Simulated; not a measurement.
# Carriers in InGa3As4 (ordered alloy, x = 0.75, cubic ordering, run in its primitive cell, cell built by hand)

How do electrons and holes move in InGa3As4 (ordered alloy, x = 0.75, cubic ordering, run in its primitive cell, cell built by hand)? Find the band edges, their curvature and the transport coefficients against doping.

Program: an electronic-structure code. Level of theory: DFT r2SCAN, scalar-relativistic, plane waves, PAW; PAW set soft_1. Results are calculated unless marked as measured.

The structure was built from a prototype and need not be the compound's stable phase.

## Step 1: The starting structure

Symmetry: P-43m, No. 215, cubic system. The conventional cell has a = 5.754 Å, b = 5.754 Å, c = 5.754 Å, α = 90.00°, β = 90.00°, γ = 90.00°. Nearest to Ga lie 4 As at 2.49 Å. In has 4 As at 2.49 Å nearest. Nearest to As lie 3 Ga at 2.49 Å and 1 In at 2.49 Å. Farther neighbours are not listed.

## Step 2: A first look on a coarse mesh

A coarse mesh with broad smearing shows cheaply whether there is a gap and how far the cell is from rest. The later settings follow from it.

The input, input.yaml:

```yaml
crystal:
  lattice:
    - [5.75425, 0.0, 0.0]
    - [0.0, 5.75425, 0.0]
    - [0.0, 0.0, 5.75425]
  atoms:
    - { symbol: Ga, position: [0.0, 0.0, 0.5] }
    - { symbol: Ga, position: [0.0, 0.5, 0.0] }
    - { symbol: Ga, position: [0.5, 0.0, 0.0] }
    - { symbol: In, position: [0.5, 0.5, 0.5] }
    - { symbol: As, position: [0.25, 0.25, 0.75] }
    - { symbol: As, position: [0.25, 0.75, 0.25] }
    - { symbol: As, position: [0.75, 0.25, 0.25] }
    - { symbol: As, position: [0.75, 0.75, 0.75] }
kpoints:
  mp_grid: { grid: [4, 4, 4] }
hamiltonian:
  xc: r2scan
  pseudopotentials: { kind: paw, paw: { folder: soft_1 } }
scf:
  occupations: { method: gaussian, width: 0.1 }
output:
  forces: true
  stress: true
  eigenvalues: true
```

Run with:

```sh
> dft run input.yaml --threads 4 --pin off --max-ram 16384MiB --backend cpu --events-out ev --progress --plain --runs-dir out
```

Numbers of over 12 decimals in the logs are rounded to 6 here.

The log of the run:

```text
Engine: dft, aarch64-unknown-linux-gnu
Pseudopotentials: kind: paw
Pseudopotential: Ga, paw, valence charge 13, recommended cutoff 500 eV (meta_gga), soft_1/Ga.paw
Pseudopotential: In, paw, valence charge 13, recommended cutoff 500 eV (meta_gga), soft_1/In.paw
Pseudopotential: As, paw, valence charge 15, recommended cutoff 500 eV (meta_gga), soft_1/As.paw
Functional definition: r2SCAN
  parameter k0 = 0.174
  parameter k1 = 0.065
  parameter a1 = 4.9479
  exchange = r2scan_x(k0 = k0, k1 = k1, a1 = a1)
  correlation = r2scan_c
Crystal: 8 atoms, lattice volume = 190.531 Å³
Basis set: ecut = 500 eV, 4945 PW (Γ), exchange–correlation on 180×180×180 points (64 copies of the dense FFT grid, shifted against one another)
Bands: 68, of which v1, the nominal top of the filled ones, is band 56 counted from 1 (55 counted from 0)
Symmetry: 24 space group operations
Space group: P-43m (ITA 215), of the structure as read, at distance tolerance 5.8e-5 Å
k-points: 10 of 64 (time reversal used)
Non-local potential: Ga, projectors of the file, l = 0: 2, l = 1: 2, l = 2: 3, l = 3: 1
Non-local potential: In, projectors of the file, l = 0: 2, l = 1: 2, l = 2: 2, l = 3: 1
Non-local potential: As, projectors of the file, l = 0: 2, l = 1: 2, l = 2: 3, l = 3: 1
PAW form: soft (Blöchl's): semilocal exchange-correlation on the pseudo side does not see the compensation charge
PAW frozen core: Ga, regenerated for the run's functional (the file was generated under x = pbe(κ = 0.804, μ = 0.219515), c = pbe(β = 0.066725))
PAW frozen core: In, regenerated for the run's functional (the file was generated under x = pbe(κ = 0.804, μ = 0.219515), c = pbe(β = 0.066725))
PAW frozen core: As, regenerated for the run's functional (the file was generated under x = pbe(κ = 0.804, μ = 0.219515), c = pbe(β = 0.066725))
PAW one-centre angular grid: Ga, 590 points (default); XC on 160 Gauss nodes
PAW one-centre angular grid: In, 590 points (default); XC on 160 Gauss nodes
PAW one-centre angular grid: As, 590 points (default); XC on 160 Gauss nodes
Initial density: superposition of atomic densities (chi_scale 0.1, normalization cell, long waves kept (reshape's long-wave potential 0.00 eV rms))
Initial wavefunctions: pseudopotential atomic-orbital guess
Functional: x = r2scan, c = r2scan; τ floored in thin density (d = 2e-4 eV/Å³)
iter 1 solved again at ethr=1.90e-3 eV; its pass at ethr=3.10e-3 eV (dr2=2.13e0 eV) is discarded
SCF iter   1: F=—  HF=-36444.073813 eV  |F-HF|=—  |Δ(HF+E_count)|=         —  Δρ=4.48e-2  dr2=2.13e0  dr2_τ=3.46e-2  ethr=1.90e-3  ⟨swp⟩=1.1  Hψ=3406  notcnv=0
preconditioner: auto → Resta (q_TF=auto, 2.497 Å⁻¹)  ε∞=3.2  [insulator: Δε(μ)=0.550 eV  Ē_g=15.469 eV  σ=0.100 eV  W_gap=1.00  n_scr=56 (ndim 8)  ℏωp=22.8 eV  f_vac=0.002  D(μ)=0.00/eV (n_scr^D=0)  ε∞_Penn≈3.2]
SCF iter   2: F=—  HF=-36444.107052 eV  |F-HF|=—  |Δ(HF+E_count)|=   3.32e-2  Δρ=2.47e-2  dr2=7.38e-1  dr2_τ=3.71e-3  ethr=1.90e-3  ⟨swp⟩=2.1  Hψ=801  notcnv=0
SCF iter   3: F=—  HF=-36444.136510 eV  |F-HF|=—  |Δ(HF+E_count)|=   2.95e-2  Δρ=4.44e-3  dr2=3.93e-2  dr2_τ=5.74e-4  ethr=6.59e-4  ⟨swp⟩=2.7  Hψ=1152  notcnv=0
SCF iter   4: F=—  HF=-36444.100804 eV  |F-HF|=—  |Δ(HF+E_count)|=   3.57e-2  Δρ=2.22e-3  dr2=7.44e-3  dr2_τ=6.34e-5  ethr=3.51e-5  ⟨swp⟩=2.0  Hψ=1360  notcnv=0
SCF iter   5: F=—  HF=-36444.103994 eV  |F-HF|=—  |Δ(HF+E_count)|=   3.19e-3  Δρ=5.02e-4  dr2=3.26e-4  dr2_τ=1.31e-5  ethr=6.64e-6  ⟨swp⟩=2.0  Hψ=1040  notcnv=0
SCF iter   6: F=—  HF=-36444.103613 eV  |F-HF|=—  |Δ(HF+E_count)|=   3.81e-4  Δρ=1.81e-4  dr2=4.42e-5  dr2_τ=1.31e-6  ethr=2.91e-7  ⟨swp⟩=2.0  Hψ=1240  notcnv=0
SCF iter   7: F=—  HF=-36444.103614 eV  |F-HF|=—  |Δ(HF+E_count)|=   1.60e-6  Δρ=7.15e-5  dr2=6.93e-6  dr2_τ=1.11e-7  ethr=3.95e-8  ⟨swp⟩=2.0  Hψ=1240  notcnv=0
SCF iter   8: F=—  HF=-36444.103623 eV  |F-HF|=—  |Δ(HF+E_count)|=   9.16e-6  Δρ=1.56e-5  dr2=3.49e-7  dr2_τ=7.16e-9  ethr=6.19e-9  ⟨swp⟩=2.0  Hψ=1040  notcnv=0
SCF iter   9: F=-36444.103623 eV  HF=-36444.103623 eV  |F-HF|=1.41e-8  |Δ(HF+E_count)|=   1.68e-7  Δρ=3.68e-6  dr2=2.68e-8  dr2_τ=8.39e-10  ethr=8.93e-11  ⟨swp⟩=6.4  Hψ=2855  notcnv=0
SCF 1 converged in 9 iterations: F = -36444.103623 eV  dr2 = 2.68e-8
  greatest PAW one-centre occupation: 0.999 electrons in one spin orbital (limit 2), on the As atom at site 6 (counted from 0), in its partial waves of l = 2
SCF converged after 9 iterations
Free energy (F): -36444.103623 eV
Harris-Foulkes:  -36444.103623 eV  (|F-HF|=1.41e-8)
Internal energy: -36444.103623 eV  (E = F + TS)
E sigma→0 (E₀):  -36444.103623 eV
Entropy (-TS):   -0.000000 eV (-0.000 meV/atom)
Fermi energy:    7.999355 eV
--- Per-component energies (eV) ---
  E_band       = -1350.488427
  E_kinetic    = 944.752623
  E_local      = -14488.942265  (includes V_loc(G=0)·N_el)
  E_nonlocal   = -1518.451352
  E_hartree    = 8155.052488
  E_xc         = -568.764042
  E_vxc        = -581.330232  (∫ρ·V_xc dr)
  E_paw        = -18354.647515  (= ΣΔE_a)
  E_vpaw       = -2048.689880  (= ΣTr[D̂ρ^β])
  E_aug_tail   = 0.000089  (compensation charges beyond the density's cutoff)
  E_vtau       = 32.067867  (kinetic-family band-sum trace: ∫τ·v_τ [+ j·A + Jᵃ·Aᵃ] dr)
  E_ewald      = -10606.280427
  E_core_change = -6.823224  (= ΣΔE_core)
  E_smearing   = -0.000000  (= −TS)
  E_closure    = -0.000000  (closes the sum)
  Σ components = -36444.103623   (vs F -36444.103623, Δ=0.00e0)
--- Forces (eV/Å), atoms counted from 1 ---
  atom   1  Ga    -0.00000000     0.00000000    -0.00000000
  atom   2  Ga    -0.00000000     0.00000000     0.00000000
  atom   3  Ga     0.00000000     0.00000000    -0.00000000
  atom   4  In    -0.00000000     0.00000000    -0.00000000
  atom   5  As    -0.85950021    -0.85950021     0.85950021
  atom   6  As    -0.85950021     0.85950021    -0.85950021
  atom   7  As     0.85950021    -0.85950021    -0.85950021
  atom   8  As     0.85950021     0.85950021     0.85950021
  max |Σ_I F_I| component: 2.22e-16 eV/Å
--- Stress (GPa, compression-positive) ---
        1.561419       0.000000       0.000000
        0.000000       1.561419      -0.000000
       -0.000000       0.000000       1.561419
  P = ⅓ Tr σ = 1.5614 GPa (15.614 kbar)
--- Band table (eV; the first three rows and the last of 10) ---
  k-point 0: bands = [... 52 lower, 4.9935, 7.6455, 7.6455, 7.6455, 8.3380, 9.4228, 9.4228, 9.4228, ... 8 higher]
  k-point 1: bands = [... 52 lower, 5.2241, 5.7464, 7.0061, 7.0061, 9.4231, 10.0804, 10.2565, 10.4902, ... 8 higher]
  k-point 2: bands = [... 52 lower, 5.9195, 5.9195, 6.0186, 6.0186, 9.8986, 10.0126, 11.1392, 11.1729, ... 8 higher]
  k-point 9: bands = [... 52 lower, 6.4835, 6.5992, 6.5992, 6.5992, 8.7591, 8.7591, 8.7591, 9.6578, ... 8 higher]
```

It took 7.8 s on 4 threads of Arm Neoverse V1, shared host; peak memory 0.94 GiB; 30 s of CPU time.

Numbers from this step:

```yaml
free_energy: -36444.1036 eV
pressure: 1.561 GPa
energy_per_atom: -4555.5130 eV
volume_per_atom: 23.82 Å³/atom
vbm_k: 0, 0, 0
cbm_k: 0, 0, 0
gap_on_the_ground_state_mesh: 0.6925 eV
direct_gap_on_the_ground_state_mesh: 0.6925 eV
```

Force by atom:

```csv
atom,x (eV/Å),y (eV/Å),z (eV/Å),size
Ga1,0.00,0.00,0.00,0.00
Ga2,0.00,0.00,0.00,0.00
Ga3,0.00,0.00,0.00,0.00
In4,0.00,0.00,0.00,0.00
As5,-0.86,-0.86,0.86,1.49
As6,-0.86,0.86,-0.86,1.49
As7,0.86,-0.86,-0.86,1.49
As8,0.86,0.86,0.86,1.49
```

The cell starts compressed (1.6 GPa), and the mesh shows a gap of 0.69 eV.

## Step 3: Rough relaxation

The start is far from rest, so a rough relaxation on the coarse mesh comes first.

input.yaml: that of step 2 with these lines changed.

```diff
@@ -25 +25,6 @@
   eigenvalues: true
+relax:
+  adjacent_minimum: "off"
+  f_tol: 0.05
+  max_steps: 80
+  cell: { stress_tol: 0.5 }
```

The log of the run:

```text
[...]
Crystal: 8 atoms, lattice volume = 190.531 Å³
Basis set: ecut = 500 eV, 4945 PW (Γ), exchange–correlation on 180×180×180 points (64 copies of the dense FFT grid, shifted against one another)
Bands: 68, of which v1, the nominal top of the filled ones, is band 56 counted from 1 (55 counted from 0)
Symmetry: 24 space group operations
[...]
k-points: 10 of 64 (time reversal used)
[...]
SCF iter   9: F=-36444.103623 eV  HF=-36444.103623 eV  |F-HF|=1.41e-8  |Δ(HF+E_count)|=   1.68e-7  Δρ=3.68e-6  dr2=2.68e-8  dr2_τ=8.39e-10  ethr=8.93e-11  ⟨swp⟩=6.4  Hψ=2855  notcnv=0
SCF 1 converged in 9 iterations: F = -36444.103623 eV  dr2 = 2.68e-8
[...]
relax step   1: F+E_penalty+E_count = -36444.10362347 eV  Δ(F+E_penalty+E_count) = +0.000e0 eV  max|allowed force component| = 8.595e-1 eV/Å  Δτ_max = 0.0000 Å  P = +1.561 GPa  Ω = 190.531 Å³  (9 SCF iters, dr2 threshold 1.00e-7 eV, accepted)
Crystal: 8 atoms, lattice volume = 195.064 Å³
[...]
SCF iter   7: F=-36444.295766 eV  HF=-36444.295766 eV  |F-HF|=4.20e-8  |Δ(HF+E_count)|=   2.28e-6  Δρ=1.99e-5  dr2=7.93e-7  dr2_τ=5.49e-9  ethr=7.14e-10  ⟨swp⟩=4.1  Hψ=3040  notcnv=0
SCF 2 converged in 7 iterations: F = -36444.295766 eV  dr2 = 7.93e-7
[...]
relax step   2: F+E_penalty+E_count = -36444.29576583 eV  Δ(F+E_penalty+E_count) = -1.921e-1 eV  max|allowed force component| = 4.146e-1 eV/Å  Δτ_max = 0.1513 Å  P = -0.825 GPa  Ω = 195.064 Å³  energy of the carried Pulay correction = -8.790e-4 eV  (7 SCF iters, dr2 threshold 8.00e-7 eV, accepted)
Crystal: 8 atoms, lattice volume = 193.465 Å³
[...]
SCF iter   6: F=-36444.383710 eV  HF=-36444.383710 eV  |F-HF|=8.75e-9  |Δ(HF+E_count)|=   1.64e-7  Δρ=1.55e-5  dr2=5.77e-7  dr2_τ=5.31e-9  ethr=7.14e-10  ⟨swp⟩=6.7  Hψ=2785  notcnv=0
SCF 3 converged in 6 iterations: F = -36444.383710 eV  dr2 = 5.77e-7
[...]
relax step   3: F+E_penalty+E_count = -36444.38371015 eV  Δ(F+E_penalty+E_count) = -8.794e-2 eV  max|allowed force component| = 5.328e-2 eV/Å  Δτ_max = 0.0495 Å  P = -0.239 GPa  Ω = 193.465 Å³  energy of the carried Pulay correction = -5.714e-4 eV  (6 SCF iters, dr2 threshold 8.00e-7 eV, accepted)
[...]
relax step   4: F+E_penalty+E_count = -36444.38544642 eV  Δ(F+E_penalty+E_count) = -1.736e-3 eV  max|allowed force component| = 2.223e-3 eV/Å  Δτ_max = 0.0070 Å  P = -0.070 GPa  Ω = 193.041 Å³  energy of the carried Pulay correction = -4.892e-4 eV  (5 SCF iters, dr2 threshold 1.77e-7 eV, accepted)
[...]
SCF iter   4: F=-36444.385942 eV  HF=-36444.385942 eV  |F-HF|=1.72e-8  |Δ(HF+E_count)|=   3.36e-8  Δρ=1.76e-6  dr2=2.78e-9  dr2_τ=7.74e-10  ethr=7.14e-12  ⟨swp⟩=6.6  Hψ=2909  notcnv=0
SCF 5 converged in 4 iterations: F = -36444.385942 eV  dr2 = 2.78e-9
relax step   5: F+E_penalty+E_count = -36444.38594153 eV  Δ(F+E_penalty+E_count) = -4.951e-4 eV  max|allowed force component| = 2.227e-3 eV/Å  Δτ_max = 0.0000 Å  P = -0.067 GPa  Ω = 193.041 Å³  stress off target by 6.74e-2 GPa  SCF on the basis re-selected at this cell (its energy is not comparable with the rows above)  (4 SCF iters)
basis re-selected at this cell: Δ(F+E_penalty+E_count) = -4.951e-4 eV, ΔP = +0.002 GPa vs the last step (what re-selecting the basis moved, of the pressure what is left beyond the Pulay correction that the steps carried, after the strain that the cell walked since its last selection, with what the two solves' SCF thresholds leave and, on support functions, any second-order correction that the steps lacked; it is no m [...]
SCF converged after 4 iterations
Free energy (F): -36444.385942 eV
[...]
Internal energy: -36444.385940 eV  (E = F + TS)
E sigma→0 (E₀):  -36444.385941 eV
Entropy (-TS):   -0.000001 eV (-0.000 meV/atom)
Fermi energy:    7.752387 eV
[...]
--- Forces (eV/Å), atoms counted from 1 ---
  atom   1  Ga     0.00000000     0.00000000     0.00000000
  atom   2  Ga     0.00000000     0.00000000     0.00000000
  atom   3  Ga     0.00000000     0.00000000    -0.00000000
  atom   4  In    -0.00000000     0.00000000     0.00000000
  atom   5  As    -0.00222654    -0.00222654     0.00222654
  atom   6  As    -0.00222654     0.00222654    -0.00222654
  atom   7  As     0.00222654    -0.00222654    -0.00222654
  atom   8  As     0.00222654     0.00222654     0.00222654
  max |Σ_I F_I| component: 3.21e-17 eV/Å
--- Stress (GPa, compression-positive) ---
       -0.067400       0.000000      -0.000000
        0.000000      -0.067400      -0.000000
       -0.000000      -0.000000      -0.067400
  P = ⅓ Tr σ = -0.0674 GPa (-0.674 kbar)
--- Band table (eV; the first three rows and the last of 10) ---
  k-point 0: bands = [... 52 lower, 4.8913, 7.4621, 7.4621, 7.4621, 8.0241, 9.2774, 9.2774, 9.2774, ... 8 higher]
  k-point 1: bands = [... 52 lower, 5.0958, 5.5891, 6.8740, 6.8740, 9.2983, 9.6292, 10.2630, 10.2955, ... 8 higher]
  k-point 2: bands = [... 52 lower, 5.6539, 5.6539, 6.0375, 6.0375, 9.7660, 9.8047, 10.7967, 11.1097, ... 8 higher]
  k-point 9: bands = [... 52 lower, 6.2453, 6.6170, 6.6170, 6.6170, 8.6027, 8.6027, 8.6027, 9.2063, ... 8 higher]
--- Relaxed structure (4 steps of the walk, 4 accepted, 1 SCFs on fresh bases) ---
  F+E_penalty+E_count = -36444.38594153 eV   max|allowed force component| = 2.227e-3 eV/Å   (the final SCF, on the basis selected at the relaxed cell)
  cell:  # Å, volume = 193.0405 Å³
    - [5.779401, 0, 0]
    - [0, 5.779401, 0]
    - [0, 0, 5.779401]
  atoms:
    - { symbol: Ga, position: [0, -6.029364299350242e-19, 0.500000] }
    - { symbol: Ga, position: [0, 0.500000, 0] }
    - { symbol: Ga, position: [0.500000, -6.02936429935024e-19, 0] }
    - { symbol: In, position: [0.500000, 0.500000, 0.500000] }
    - { symbol: As, position: [0.240483, 0.240483, 0.759517] }
    - { symbol: As, position: [0.240483, 0.759517, 0.240483] }
    - { symbol: As, position: [0.759517, 0.240483, 0.240483] }
    - { symbol: As, position: [0.759517, 0.759517, 0.759517] }
```

Wall time 37 s (4 threads); peak memory 1 GiB; 2.4 min of CPU time.

The steps of the relaxation:

```csv
step,energy less that of the first step (eV),largest force component (eV/Å),pressure (GPa),volume (Å³)
1,0.0000,0.8595,1.56,190.53
2,-0.1921,0.4146,-0.82,195.06
3,-0.2801,0.0533,-0.24,193.47
4,-0.2818,0.0022,-0.07,193.04
5*,-0.2823,0.0022,-0.07,193.04
```

Relaxation steps marked * repeat the geometry before them on a plane-wave basis chosen anew for their cell, so energy and pressure can jump there.

Forces are held to the 24 operations that the run works with; a distortion that breaks them can't arise in this run.

```csv
"conventional cell, symmetrised",before,after,change
a (Å),5.754,5.779,+0.4 %
b (Å),5.754,5.779,+0.4 %
c (Å),5.754,5.779,+0.4 %
volume (Å³/atom),23.82,24.13,+1.3 %
```

The atoms that moved most (Å, as changes of fractional coordinates times the final cell):

```csv
atom,dx,dy,dz,length
As6,-0.055,0.055,-0.055,0.095
As7,0.055,-0.055,-0.055,0.095
As5,-0.055,-0.055,0.055,0.095
As8,0.055,0.055,0.055,0.095
```

The relaxed structure:

```cif
data_structure
_symmetry_space_group_name_H-M 'P 1'
_symmetry_Int_Tables_number 1
_cell_length_a 5.7794
_cell_length_b 5.7794
_cell_length_c 5.7794
_cell_angle_alpha 90.000
_cell_angle_beta 90.000
_cell_angle_gamma 90.000
_cell_volume 193.04
loop_
_atom_site_label
_atom_site_type_symbol
_atom_site_fract_x
_atom_site_fract_y
_atom_site_fract_z
_atom_site_occupancy
Ga1 Ga 0.00000 0.00000 0.50000 1
Ga2 Ga 0.00000 0.50000 0.00000 1
Ga3 Ga 0.50000 0.00000 0.00000 1
In4 In 0.50000 0.50000 0.50000 1
As5 As 0.24048 0.24048 0.75952 1
As6 As 0.24048 0.75952 0.24048 1
As7 As 0.75952 0.24048 0.24048 1
As8 As 0.75952 0.75952 0.75952 1
```

This step gave:

```yaml
free_energy: -36444.3859 eV
pressure: -0.06740 GPa
energy_per_atom: -4555.5482 eV
volume_per_atom: 24.13 Å³/atom
gap_on_the_ground_state_mesh: 0.5620 eV
direct_gap_on_the_ground_state_mesh: 0.5620 eV
```

The relaxation ends with a largest force component of 0.0022 eV/Å and a pressure of -0.07 GPa.

## Step 4: Relaxing the structure

Band edges move by tens of meV for each per cent of volume, so cell and ions are relaxed before anything is read from the bands.

The input, input.yaml:

```yaml
crystal:
  lattice:
    - [5.7794009857, 0.0, 0.0]
    - [0.0, 5.7794009857, 0.0]
    - [0.0, 0.0, 5.7794009857]
  atoms:
    - { symbol: Ga, position: [0.0, 0.0, 0.5] }
    - { symbol: Ga, position: [0.0, 0.5, 0.0] }
    - { symbol: Ga, position: [0.5, 0.0, 0.0] }
    - { symbol: In, position: [0.5, 0.5, 0.5] }
    - { symbol: As, position: [0.2404828459, 0.2404828459, 0.7595171541] }
    - { symbol: As, position: [0.2404828459, 0.7595171541, 0.2404828459] }
    - { symbol: As, position: [0.7595171541, 0.2404828459, 0.2404828459] }
    - { symbol: As, position: [0.7595171541, 0.7595171541, 0.7595171541] }
kpoints:
  mp_grid: { grid: [6, 6, 6] }
hamiltonian:
  xc: r2scan
  pseudopotentials: { kind: paw, paw: { folder: soft_1 } }
scf:
  occupations: { method: gaussian, width: 0.02 }
output:
  forces: true
  stress: true
  eigenvalues: true
relax:
  adjacent_minimum: "off"
  f_tol: 0.005
  max_steps: 80
  cell: { stress_tol: 0.05 }
```

The log of the run:

```text
[...]
Crystal: 8 atoms, lattice volume = 193.041 Å³
Basis set: ecut = 500 eV, 4945 PW (Γ), exchange–correlation on 180×180×180 points (64 copies of the dense FFT grid, shifted against one another)
Bands: 68, of which v1, the nominal top of the filled ones, is band 56 counted from 1 (55 counted from 0)
Symmetry: 24 space group operations
[...]
- [0.0, 0.0, 5.7794009857]
  atoms:
    - { symbol: Ga, position: [0.0, 0.0, 0.5] }
    - { symbol: Ga, position: [0.0, 0.5, 0.0] }
    - { symbol: Ga, position: [0.5, 0.0, 0.0] }
    - { symbol: In, position: [0.5, 0.5, 0.5] }
    - { symbol: As, position: [0.2404828459, 0.2404828459, 0.759517] }
    - { symbol: As, position: [0.2404828459, 0.759517, 0.2404828459] }
    - { symbol: As, position: [0.759517, 0.2404828459, 0.2404828459] }
    - { symbol: As, position: [0.759517, 0.759517, 0.759517] }
[key lines of the parts left out:]
SCF converged after 5 iterations
Free energy (F): -36444.403548 eV
Fermi energy:    7.741826 eV
P = ⅓ Tr σ = -0.0369 GPa (-0.369 kbar)
```

Run time: 33 s. Hardware: 4 threads; peak memory 1.1 GiB.

Little changed from the start: no atom moved by 0.005 Å and no cell edge by 0.1 %.

This step gave:

```
free energy                         : -36444.4035 eV
pressure                            : -0.03689 GPa
energy per atom                     : -4555.5504 eV
gap on the ground-state mesh        : 0.5625 eV
direct gap on the ground-state mesh : 0.5625 eV
```

[end of part 1 of 2]

[Launcher and loader lines and one remark on files are left out of these logs.]

[Logs are printed without paths, hosts, clocks, repeated set-up lines and the standing remarks that a program may print on its own settings, such as how far it seeks lower states.]

[Hosts, paths, dates, database ids (printed as entryN), source tags and the programs' standing remarks are cut or masked in the printed files.]
